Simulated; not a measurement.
**Pd(111) + 1 layer Re(0001) / 5.0 Å vacuum / Pd(111) under bias**

Aim: the current through Pd(111) + 1 layer Re(0001) / 5.0 Å vacuum / Pd(111) against voltage, with the density solved under bias.

Calculated with an electronic-structure code; plane-wave DFT, PBE, PAW files; density and current solved under bias between two reservoirs (Landauer), atoms on ideal sites; PAW set soft_1.

### Step 1. The starting structure

The cell holds 23 atoms: 22 Pd and 1 Re. Its edges and angles: a = 2.751 Å, b = 2.751 Å, c = 66.161 Å, α = 90.0°, β = 90.0°, γ = 120.0°. It derives from Pd and Re. Regions: left lead, 12 atoms (11 Pd and 1 Re); right lead, 11 atoms (11 Pd). Vacuum lies along c.

### Step 2. The bias sweep

The density is solved on a 8×8 mesh with one point along the slab's normal, since vacuum closes the cell; the transmission takes a finer 24×24 mesh, because tunnelling weighs small parts of the zone. The current is taken at 300 K, and the energy step of 0.036 eV resolves that Fermi function; the density is filled with the wider smearing of 0.1 eV, which the coarser mesh needs. The outer part of each lead acts as a reservoir. Both signs of the bias are run because the two electrodes differ.

Contents of input.yaml:

```yaml
crystal:
  lattice:
    - [2.7505039575, 0.0, 0.0]
    - [-1.3752519787, 2.3820063004, 0.0]
    - [0.0, 0.0, 66.1613399538]
  atoms:
    - { symbol: Pd, position: [0.0, 0.0, 0.1058019684] }
    - { symbol: Pd, position: [0.3333333333, 0.6666666667, 0.1397459163] }
    - { symbol: Pd, position: [0.6666666667, 0.3333333333, 0.1736898642] }
    - { symbol: Pd, position: [0.0, 0.0, 0.2076338121] }
    - { symbol: Pd, position: [0.3333333333, 0.6666666667, 0.2415777601] }
    - { symbol: Pd, position: [0.6666666667, 0.3333333333, 0.275521708] }
    - { symbol: Pd, position: [0.0, 0.0, 0.3094656559] }
    - { symbol: Pd, position: [0.3333333333, 0.6666666667, 0.3434096038] }
    - { symbol: Pd, position: [0.6666666667, 0.3333333333, 0.3773535517] }
    - { symbol: Pd, position: [0.0, 0.0, 0.4112974996] }
    - { symbol: Pd, position: [0.3333333333, 0.6666666667, 0.4452414475] }
    - { symbol: Re, position: [0.6666666667, 0.3333333333, 0.4791857179] }
    - { symbol: Pd, position: [0.3333333333, 0.6666666667, 0.5547585525] }
    - { symbol: Pd, position: [0.6666666667, 0.3333333333, 0.5887025004] }
    - { symbol: Pd, position: [0.0, 0.0, 0.6226464483] }
    - { symbol: Pd, position: [0.3333333333, 0.6666666667, 0.6565903962] }
    - { symbol: Pd, position: [0.6666666667, 0.3333333333, 0.6905343441] }
    - { symbol: Pd, position: [0.0, 0.0, 0.724478292] }
    - { symbol: Pd, position: [0.3333333333, 0.6666666667, 0.7584222399] }
    - { symbol: Pd, position: [0.6666666667, 0.3333333333, 0.7923661879] }
    - { symbol: Pd, position: [0.0, 0.0, 0.8263101358] }
    - { symbol: Pd, position: [0.3333333333, 0.6666666667, 0.8602540837] }
    - { symbol: Pd, position: [0.6666666667, 0.3333333333, 0.8941980316] }
kpoints:
  mp_grid: { grid: [8, 8, 1] }
hamiltonian:
  xc: pbe
  pseudopotentials: { kind: paw, paw: { folder: soft_1 } }
scf:
  occupations: { method: fermi_dirac, width: 0.1 }
  max_iter: 80
output:
  current_voltage:
    leads: [[4, 5], [16, 17]]
    bias: [0.5, -0.5, 1.0, -1.0]
    kmesh: [24, 24]
    de: 0.036
    electrode_ends: [11, 12]
  write_potential: true
  write_density: true
  volumetric_format: npy
  elf: true
```

On the command line:

```sh
> dft run input.yaml --threads 4 --pin off --max-ram 15360MiB --backend cpu --events-out ev --progress --plain --runs-dir out
```

Numbers of over 12 decimals in the logs are rounded to 6 here.

Output:

```text
Engine: dft, aarch64-unknown-linux-gnu
Pseudopotentials: kind: paw
Pseudopotential: Pd, paw, valence charge 18, recommended cutoff 420 eV (normal), soft_1/Pd.paw
Pseudopotential: Re, paw, valence charge 15, recommended cutoff 420 eV (normal), soft_1/Re.paw
Functional definition: PBE
  parameter kappa = 0.804
  parameter beta = 0.066725
  exchange = pbe_x(kappa = kappa, mu = beta*pi^2/3)
  correlation = pbe_c(beta = beta)
Crystal: 23 atoms, lattice volume = 433.470 Å³
Basis set: ecut = 420 eV, 8471 PW (Γ)
Bands: 247, of which v1, the nominal top of the filled ones, is band 206 counted from 1 (205 counted from 0)
Symmetry: 6 space group operations
Space group: P3m1 (ITA 156), of the structure as read, at distance tolerance 7.6e-5 Å
k-points: 10 of 64 (time reversal used)
Non-local potential: Pd, projectors of the file, l = 0: 2, l = 1: 2, l = 2: 2, l = 3: 1
Non-local potential: Re, projectors of the file, l = 0: 3, l = 1: 2, l = 2: 2, l = 3: 1
PAW form: soft (Blöchl's): semilocal exchange-correlation on the pseudo side does not see the compensation charge
PAW one-centre angular grid: Pd, 590 points (default); XC on 64 Gauss nodes
PAW one-centre angular grid: Re, 590 points (default); XC on 64 Gauss nodes
Initial wavefunctions: pseudopotential atomic-orbital guess
Functional: x = pbe(κ = 0.804, μ = 0.219515), c = pbe(β = 0.066725)
SCF iter   1: F=—  HF=-164300.562923 eV  |F-HF|=—  |Δ(HF+E_count)|=         —  Δρ=1.68e-1  dr2=1.60e3  ethr=3.10e-3  ⟨swp⟩=5.8  Hψ=8742  notcnv=0  defer=116
preconditioner: auto → LDOS  [metal: Δε(μ)=0.006 eV  Ē_g=7.322 eV  σ=0.100 eV  W_gap=0.01  n_scr=134 (ndim 8)  ℏωp=26.9 eV  f_vac=0.202  D(μ)=47.18/eV (n_scr^D=542)  β→1.0]
SCF iter   2: F=—  HF=-164310.941734 eV  |F-HF|=—  |Δ(HF+E_count)|=    1.04e1  Δρ=2.05e-1  dr2=2.45e3  ethr=3.10e-3  ⟨swp⟩=3.6  Hψ=6517  notcnv=0  defer=157
SCF iter   3: F=—  HF=-164271.314900 eV  |F-HF|=—  |Δ(HF+E_count)|=    3.96e1  Δρ=3.35e-2  dr2=5.69e1  ethr=3.10e-3  ⟨swp⟩=3.0  Hψ=5352  notcnv=0  defer=247
SCF iter   4: F=—  HF=-164270.623319 eV  |F-HF|=—  |Δ(HF+E_count)|=   6.92e-1  Δρ=7.87e-3  dr2=2.34e0  ethr=3.10e-3  ⟨swp⟩=2.1  Hψ=2981  notcnv=0  defer=199
SCF iter   5: F=—  HF=-164270.595639 eV  |F-HF|=—  |Δ(HF+E_count)|=   2.77e-2  Δρ=3.56e-3  dr2=2.44e-1  ethr=5.69e-4  ⟨swp⟩=2.1  Hψ=3333  notcnv=0  defer=193
SCF iter   6: F=—  HF=-164270.584162 eV  |F-HF|=—  |Δ(HF+E_count)|=   1.15e-2  Δρ=7.35e-4  dr2=6.90e-3  ethr=5.94e-5  ⟨swp⟩=2.0  Hψ=3295  notcnv=0  defer=193
SCF iter   7: F=—  HF=-164270.584481 eV  |F-HF|=—  |Δ(HF+E_count)|=   3.20e-4  Δρ=2.91e-4  dr2=1.94e-3  ethr=1.68e-6  ⟨swp⟩=2.3  Hψ=3632  notcnv=0  defer=193
SCF iter   8: F=—  HF=-164270.584449 eV  |F-HF|=—  |Δ(HF+E_count)|=   3.24e-5  Δρ=1.37e-4  dr2=4.57e-4  ethr=4.72e-7  ⟨swp⟩=2.0  Hψ=2978  notcnv=0  defer=193
SCF iter   9: F=—  HF=-164270.584485 eV  |F-HF|=—  |Δ(HF+E_count)|=   3.63e-5  Δρ=4.52e-5  dr2=3.04e-5  ethr=1.11e-7  ⟨swp⟩=1.9  Hψ=2923  notcnv=0  defer=193
SCF iter  10: F=—  HF=-164270.584753 eV  |F-HF|=—  |Δ(HF+E_count)|=   2.68e-4  Δρ=2.11e-5  dr2=1.05e-5  ethr=7.39e-9  ⟨swp⟩=1.9  Hψ=3177  notcnv=0  defer=193
SCF iter  11: F=—  HF=-164270.584753 eV  |F-HF|=—  |Δ(HF+E_count)|=   2.81e-8  Δρ=1.07e-5  dr2=1.56e-6  ethr=2.56e-9  ⟨swp⟩=1.7  Hψ=2434  notcnv=0  defer=193
SCF iter  12: F=—  HF=-164270.584753 eV  |F-HF|=—  |Δ(HF+E_count)|=   5.64e-8  Δρ=4.20e-6  dr2=2.40e-7  ethr=3.79e-10  ⟨swp⟩=1.9  Hψ=3096  notcnv=0  defer=193
SCF iter  13: F=-164270.584753 eV  HF=-164270.584753 eV  |F-HF|=5.28e-8  |Δ(HF+E_count)|=   6.00e-9  Δρ=1.81e-6  dr2=5.63e-8  ethr=2.43e-11  ⟨swp⟩=12.1  Hψ=9206  notcnv=0
SCF 1 converged in 13 iterations: F = -164270.584753 eV  dr2 = 5.63e-8
  greatest PAW one-centre occupation: 1.000 electrons in one spin orbital (limit 2), on the Re atom at site 11 (counted from 0), in its partial waves of l = 0
bias +0 V, iteration  1: dr2 2.03e-1 eV, mean Fermi level 14.4633 eV
bias +0 V, iteration  2: dr2 6.18e-3 eV, mean Fermi level 14.4620 eV
bias +0 V, iteration  3: dr2 2.42e-3 eV, mean Fermi level 14.4647 eV
bias +0 V, iteration  4: dr2 2.94e-4 eV, mean Fermi level 14.4635 eV
bias +0 V, iteration  5: dr2 4.82e-5 eV, mean Fermi level 14.4637 eV
bias +0 V, iteration  6: dr2 5.40e-6 eV, mean Fermi level 14.4639 eV
bias +0 V, iteration  7: dr2 1.27e-6 eV, mean Fermi level 14.4638 eV
bias +0 V, iteration  8: dr2 1.85e-7 eV, mean Fermi level 14.4638 eV
bias +0 V, iteration  9: dr2 3.01e-8 eV, mean Fermi level 14.4638 eV
bias +0.5 V, iteration  1: dr2 2.33e3 eV, mean Fermi level 14.5177 eV
bias +0.5 V, iteration  2: dr2 5.37e2 eV, mean Fermi level 14.4578 eV
bias +0.5 V, iteration  3: dr2 9.10e0 eV, mean Fermi level 14.4665 eV
bias +0.5 V, iteration  4: dr2 1.43e0 eV, mean Fermi level 14.4575 eV
bias +0.5 V, iteration  5: dr2 6.69e-3 eV, mean Fermi level 14.4557 eV
bias +0.5 V, iteration  6: dr2 1.81e-2 eV, mean Fermi level 14.4557 eV
bias +0.5 V, iteration  7: dr2 3.49e-3 eV, mean Fermi level 14.4560 eV
bias +0.5 V, iteration  8: dr2 1.15e-5 eV, mean Fermi level 14.4561 eV
bias +0.5 V, iteration  9: dr2 2.41e-6 eV, mean Fermi level 14.4560 eV
bias +0.5 V, iteration 10: dr2 1.61e-5 eV, mean Fermi level 14.4561 eV
bias +0.5 V, iteration 11: dr2 2.97e-7 eV, mean Fermi level 14.4561 eV
bias +0.5 V, iteration 12: dr2 7.93e-8 eV, mean Fermi level 14.4561 eV
bias -0.5 V, iteration  1: dr2 1.26e-2 eV, mean Fermi level 14.4719 eV
bias -0.5 V, iteration  2: dr2 7.11e-4 eV, mean Fermi level 14.4725 eV
bias -0.5 V, iteration  3: dr2 5.82e-4 eV, mean Fermi level 14.4725 eV
[...]
bias -1 V, iteration 13: dr2 5.91e-5 eV, mean Fermi level 14.4820 eV
bias -1 V, iteration 14: dr2 9.31e-6 eV, mean Fermi level 14.4820 eV
bias -1 V, iteration 15: dr2 1.14e-5 eV, mean Fermi level 14.4820 eV
bias -1 V, iteration 16: dr2 7.82e-6 eV, mean Fermi level 14.4820 eV
bias -1 V, iteration 17: dr2 3.55e-6 eV, mean Fermi level 14.4820 eV
bias -1 V, iteration 18: dr2 2.75e-7 eV, mean Fermi level 14.4820 eV
bias -1 V, iteration 19: dr2 2.52e-7 eV, mean Fermi level 14.4820 eV
bias -1 V, iteration 20: dr2 8.62e-8 eV, mean Fermi level 14.4820 eV
transmission: 224 of 2196 steps passed
transmission: 440 of 2196 steps passed
[...]
transmission: 2257 of 2257 steps passed
WARN: The output density's exchange-correlation potential varies sharply where the density is thin. Do not read a vacuum level from v_tot or v_xc, or from such a field of the output density. On a cell that repeats whose density bears no net charge and no dipole along the vacuum's axis use v_es (v_loc + v_h of the components); under efield.dipole_correction with no amplitude use v_es + v_field, which holds any externa [...]
SCF converged after 13 iterations
Free energy (F): -164270.584753 eV
Harris-Foulkes:  -164270.584753 eV  (|F-HF|=5.28e-8)
Internal energy: -164269.237690 eV  (E = F + TS)
E sigma→0 (E₀):  -164269.911221 eV
Entropy (-TS):   -1.347063 eV (-58.568 meV/atom)
Fermi energy:    14.459515 eV
--- Per-component energies (eV) ---
  E_band       = -5343.986034
  E_kinetic    = 10391.262307
  E_local      = -699974.746294  (includes V_loc(G=0)·N_el)
  E_nonlocal   = 8236.981755
  E_hartree    = 344840.694100
  E_xc         = -3402.130646
  E_vxc        = -4141.634151  (∫ρ·V_xc dr)
  E_paw        = -92543.598356  (= ΣΔE_a)
  E_vpaw       = -9537.244185  (= ΣTr[D̂ρ^β])
  E_aug_tail   = 0.005349  (compensation charges beyond the density's cutoff)
  E_ewald      = 268182.294096
  E_smearing   = -1.347063  (= −TS)
  E_closure    = 0.000000  (closes the sum)
  Σ components = -164270.584753   (vs F -164270.584753, Δ=0.00e0)
--- Band table (eV; the first three rows and the last of 10) ---
  k-point 0: bands = [... 202 lower, 13.6525, 13.6525, 13.7147, 13.7147, 13.7178, 13.8538, 13.8538, 13.9169, ... 37 higher]
  k-point 1: bands = [... 202 lower, 13.4556, 13.5287, 13.6004, 13.6078, 13.6789, 13.7365, 13.8342, 13.8790, ... 37 higher]
  k-point 2: bands = [... 202 lower, 13.6647, 13.7115, 13.7886, 13.7903, 13.8946, 13.9336, 13.9978, 14.1354, ... 37 higher]
  k-point 9: bands = [... 202 lower, 14.3991, 14.4126, 14.4228, 14.5394, 15.4456, 19.2764, 19.2794, 19.3197, ... 37 higher]
--- Current–voltage curve ---
  leads      : [4, 5] from 7.00 to 29.46 and [16, 17] from 36.70 to 59.16 Å, reservoirs outside 21.29 and 44.87
  electrodes : end at 31.70 and 36.70 Å
  density    : 285 bands, filled at a thermal energy of 1.000e-1 eV; current at 300 K
  bias (V)   current (A)   every other point   every other energy   edges, levels   drop (V)   electrons moved   misfit (meV)   iterations
        +0      0.0000e0            0.0000e0             0.0000e0        0.0000e0     +0.000            0.00e0           32.1   9
      +0.5     1.9053e-6           1.8942e-6            1.9021e-6       7.7976e-9     +0.491           6.99e-3           32.3   12
      -0.5    -1.2721e-6          -1.2557e-6           -1.2709e-6       2.0992e-8     -0.492          -7.62e-3           32.8   7
        +1     4.8295e-6           4.8238e-6            4.8302e-6       6.2250e-9     +0.979           1.07e-2           31.5   20
        -1    -2.2318e-6          -2.1791e-6           -2.2345e-6       2.1037e-8     -0.983          -1.52e-2           33.6   20
  At 0 V the conductance is 2.9021e-6 S, 4.4296e13 S/m².
```

Run time: 17 min. Hardware: 4 threads of Arm Neoverse V2, shared host; peak memory 3.4 GiB.

The column dr2 measures how far the density is from self-consistency, as an energy; F and HF (Harris–Foulkes) agree once it is small.

This step gave:

* free energy: -164270.5848 eV
* energy at zero smearing: -164269.9112 eV
* Fermi energy: 14.46 eV
* conductance at 0 V: 4.43e13 S/m²
* conductance at 0 V per cell: 0.03746 G₀
* current at 0.5 V: 1.91e-6 A
* voltage drop at 0.5 V: 0.4912 V
* current at -0.5 V: -1.27e-6 A
* voltage drop at -0.5 V: -0.4925 V
* current at 1 V: 4.83e-6 A
* voltage drop at 1 V: 0.9789 V
* current at -1 V: -2.23e-6 A
* voltage drop at -1 V: -0.9834 V
* cell area: 6.552 Å²
* I/V at the lowest positive bias, per cell: 0.04918 G₀

Cell area 6.552 Å². Current through one cell, I against bias:

```csv
bias (V),"current through one cell, I (μA)"
-1.000,-2.23
-0.500,-1.27
0.000,0
0.500,1.91
1.000,4.83
```

Curves for up to five of the biases; the window between the two Fermi levels is ±V/2. The transmission per spin, zone mean by energy, zero at the mean Fermi level; read off at these points:

```csv
energy (eV),0 V,0.5 V,-0.5 V,1 V,-1 V
-0.792,-,-,-,0.0777,0.0508
-0.720,-,-,-,0.106,0.0600
-0.648,-,-,-,0.117,0.0580
-0.540,-,0.102,0.0556,0.109,0.0362
-0.468,-,0.0967,0.0555,0.0937,0.0316
-0.396,-,0.0940,0.0615,0.0891,0.0325
-0.324,-,0.0759,0.0491,0.0801,0.0305
-0.252,0.0635,0.0672,0.0497,0.0734,0.0309
-0.180,0.0702,0.0600,0.0352,0.0705,0.0328
-0.144,0.0589,0.0570,0.0363,0.0671,0.0369
-0.072,0.0420,0.0512,0.0369,0.0637,0.0309
0.000,0.0378,0.0465,0.0348,0.0585,0.0285
0.072,0.0317,0.0469,0.0306,0.0548,0.0260
0.144,0.0292,0.0383,0.0281,0.0507,0.0269
0.252,0.0273,0.0326,0.0234,0.0530,0.0337
0.324,-,0.0309,0.0220,0.0404,0.0241
0.396,-,0.0309,0.0211,0.0353,0.0206
0.468,-,0.0320,0.0216,0.0325,0.0181
0.540,-,0.0305,0.0205,0.0584,0.0164
0.648,-,-,-,0.0309,0.0160
0.720,-,-,-,0.0317,0.0147
0.792,-,-,-,0.0300,0.0147
```

Open channels of the leads at 0 V, zone mean against energy, zero at the Fermi level:

```csv
energy (eV),channels left,channels right
-0.288,1.97,1.95
-0.252,1.97,1.94
-0.216,1.90,1.90
-0.180,1.91,1.90
-0.144,1.93,1.90
-0.108,1.79,1.79
-0.072,1.71,1.67
-0.036,1.43,1.37
0.000,1.25,1.25
0.036,1.12,1.09
0.072,1.06,1.09
0.108,0.929,0.908
0.144,0.877,0.856
0.180,0.908,0.908
0.216,0.825,0.679
0.252,0.648,0.601
0.288,0.502,0.502
```

Table of Hartree potential energy less that at 0 V, planar mean by z:

```csv
z (Å),0.5 V (eV),-0.5 V (eV),1 V (eV),-1 V (eV)
0.0,-0.0111,0.00566,-0.0133,0.0146
2.5,0.104,-0.109,0.216,-0.213
5.0,0.216,-0.217,0.438,-0.431
7.5,0.242,-0.241,0.488,-0.481
10.0,0.242,-0.241,0.489,-0.481
12.5,0.241,-0.240,0.487,-0.479
15.0,0.239,-0.239,0.483,-0.478
17.5,0.238,-0.238,0.480,-0.477
20.0,0.238,-0.238,0.480,-0.476
22.5,0.240,-0.238,0.482,-0.477
25.0,0.241,-0.239,0.485,-0.478
27.5,0.235,-0.235,0.464,-0.472
30.0,0.229,-0.232,0.438,-0.461
32.5,0.206,-0.221,0.337,-0.441
35.0,-0.132,0.144,-0.273,0.287
37.5,-0.247,0.249,-0.491,0.492
40.0,-0.253,0.256,-0.496,0.508
42.5,-0.251,0.254,-0.494,0.507
45.0,-0.253,0.255,-0.499,0.508
47.5,-0.255,0.256,-0.503,0.511
50.0,-0.257,0.258,-0.508,0.516
52.5,-0.257,0.259,-0.509,0.517
55.0,-0.257,0.259,-0.510,0.518
57.5,-0.258,0.259,-0.511,0.518
60.0,-0.257,0.259,-0.510,0.518
62.5,-0.179,0.174,-0.347,0.349
65.0,-0.0645,0.0589,-0.120,0.121
```

Valence density in the ca plane at fractional y = 0.333, with atoms of Pd and Re within 0.2 Å of it. It is the smooth field of the valence electrons, not physical close to the nuclei.

Values in e/Å³, 5 rows by 16 columns, each cell a mean:
```
 0  0  5  1  0  0  0  0  1  3  0  0  0  0  0  1
 0  1 12  3  0  0  0  0  2  6  1  0  0  0  0  2
 0  0  5  1  0  0  0  0  1  3  0  0  0  0  0  1
 1  0  1  0  1  1  1  1  0  1  0  0  0  0  1  0
 1  0  1  0  1  1  1  1  0  1  0  0  0  0  1  0
```
Columns run along c (16.0 Å, from fractional 0.34 to 0.58 of the cell), rows up along a (2.8 Å). Atoms in or near the plane, at fractional coordinates: Pd at (0.38, 0.67), Re at (0.48, 0.67).

ELF in the ca plane at fractional y = 0.333, with atoms of Pd and Re within 0.2 Å of it. It is the smooth field of the valence electrons, not physical close to the nuclei.

Ten even steps from '0' (0.02) to '9' (0.69), each cell a mean:
```
33222465532233322223234379742220000122332224
22223544542222222222344699973210000122222235
22223533452222222222344797993210000122222235
22223554542222222222344599973210000122222235
33322455532233322233333357633320000123333224
45422233322345432245433334445430000123554222
55422222222355432345533445566531000124554322
45322233322344432245433334444420000123443222
```
Columns run along c (16.0 Å, from fractional 0.34 to 0.58 of the cell), rows up along a (2.8 Å). Atoms in or near the plane, at fractional coordinates: Pd at (0.38, 0.67), Re at (0.48, 0.67).

Electrostatic potential energy in the ca plane at fractional y = 0.333, with atoms of Pd and Re within 0.2 Å of it. With pseudopotentials it is smooth inside the atoms' cores, unlike the true potential.

Ten even steps from '0' (-49 eV) to '9' (20 eV), each cell a mean:
```
88998743589988899988898631268999999999889997
99998400269999999999998400037999999999999984
99998300158999999999998300027999999999999983
99998410269999999999998500047999999999999984
88899754689988899987898743478999999999888997
66799988899876789876789887889999999998667999
55789999999865689865689988899999999998557999
76899987899876789876789876789999999998768999
```
Columns run along c (16.0 Å, from fractional 0.34 to 0.58 of the cell; values clipped at the 3rd and 97th percentile), rows up along a (2.8 Å). Atoms in or near the plane, at fractional coordinates: Pd at (0.38, 0.67), Re at (0.48, 0.67).

The biased cycles converged, and the potential of a lead differs from one period to the next by at most 34 meV, within some hundredths of an eV as wanted.

By hand: at 1 V the transmission averages 0.0617 per spin between −V/2 and V/2, so I ≈ G0 T V = 7.748×10⁻⁵ S × 0.0617 × 1 V = 4.8e-6 A, against 4.8e-6 A from the program's sum.

### Step 3. Differences of the sweep

This step: plane-wave DFT, PBE, PAW files; density and current solved under bias between two reservoirs (Landauer), differences of the sweep; PAW set soft_1.

Table of dI/dV by differences by bias:

```csv
bias (V),dI/dV by differences (G0 a cell)
-0.750,0.0248
-0.250,0.0328
0.250,0.0492
0.750,0.0755
```

Rectification, by row:

```csv
|V| (V),I(+V) / |I(-V)|
0.5,1.498
1,2.164
```

### Step 4. What came out

* conductance at 0 V: 4.4e13 S/m²
* current density at -1 V: -3.41e13 A/m²
* current density at -0.5 V: -1.94e13 A/m²
* current density at 0.5 V: 2.91e13 A/m²
* current density at 1 V: 7.37e13 A/m²
* voltage drop at 1 V: 0.979 V

The junction passes 7.4e13 A/m² at 1 V and has a conductance of 4.4e13 S/m² at 0 V. With 0.037 G0 per surface cell the junction is in the tunnelling regime. 97.9 % of the bias falls between the cuts in the two leads at 1 V, the rest at the reservoirs. From 0.5 to 1 V in size, I/V changes by a factor of 1.3 on the positive branch (superlinear) and 0.88 on the negative one (near linear). The conductance at 0 V is 0.76 times I/V at 0.5 V: the 0 V transmission averaged over ±0.25 eV is 0.042; the step from there to 0.049 is the change of the transmission under bias. At ±1 V the current is 2.2 times larger when the lower lead has the higher Fermi level, and the half mesh gives the same sense (2.2). On every other k-point the current differs by up to 2.4 % (at -1 V), a sign, though no proof, that the mesh serves. Spin-orbit coupling is left out, which matters for Re. Re(0001) is compressed by 0.37 % in plane to fit Pd(111).

[Logs are printed without paths, hosts, clocks, repeated set-up lines and the standing remarks that a program may print on its own settings, such as how far it seeks lower states.]

[Hosts, paths, dates, database ids (printed as entryN), source tags and the programs' standing remarks are cut or masked in the printed files.]
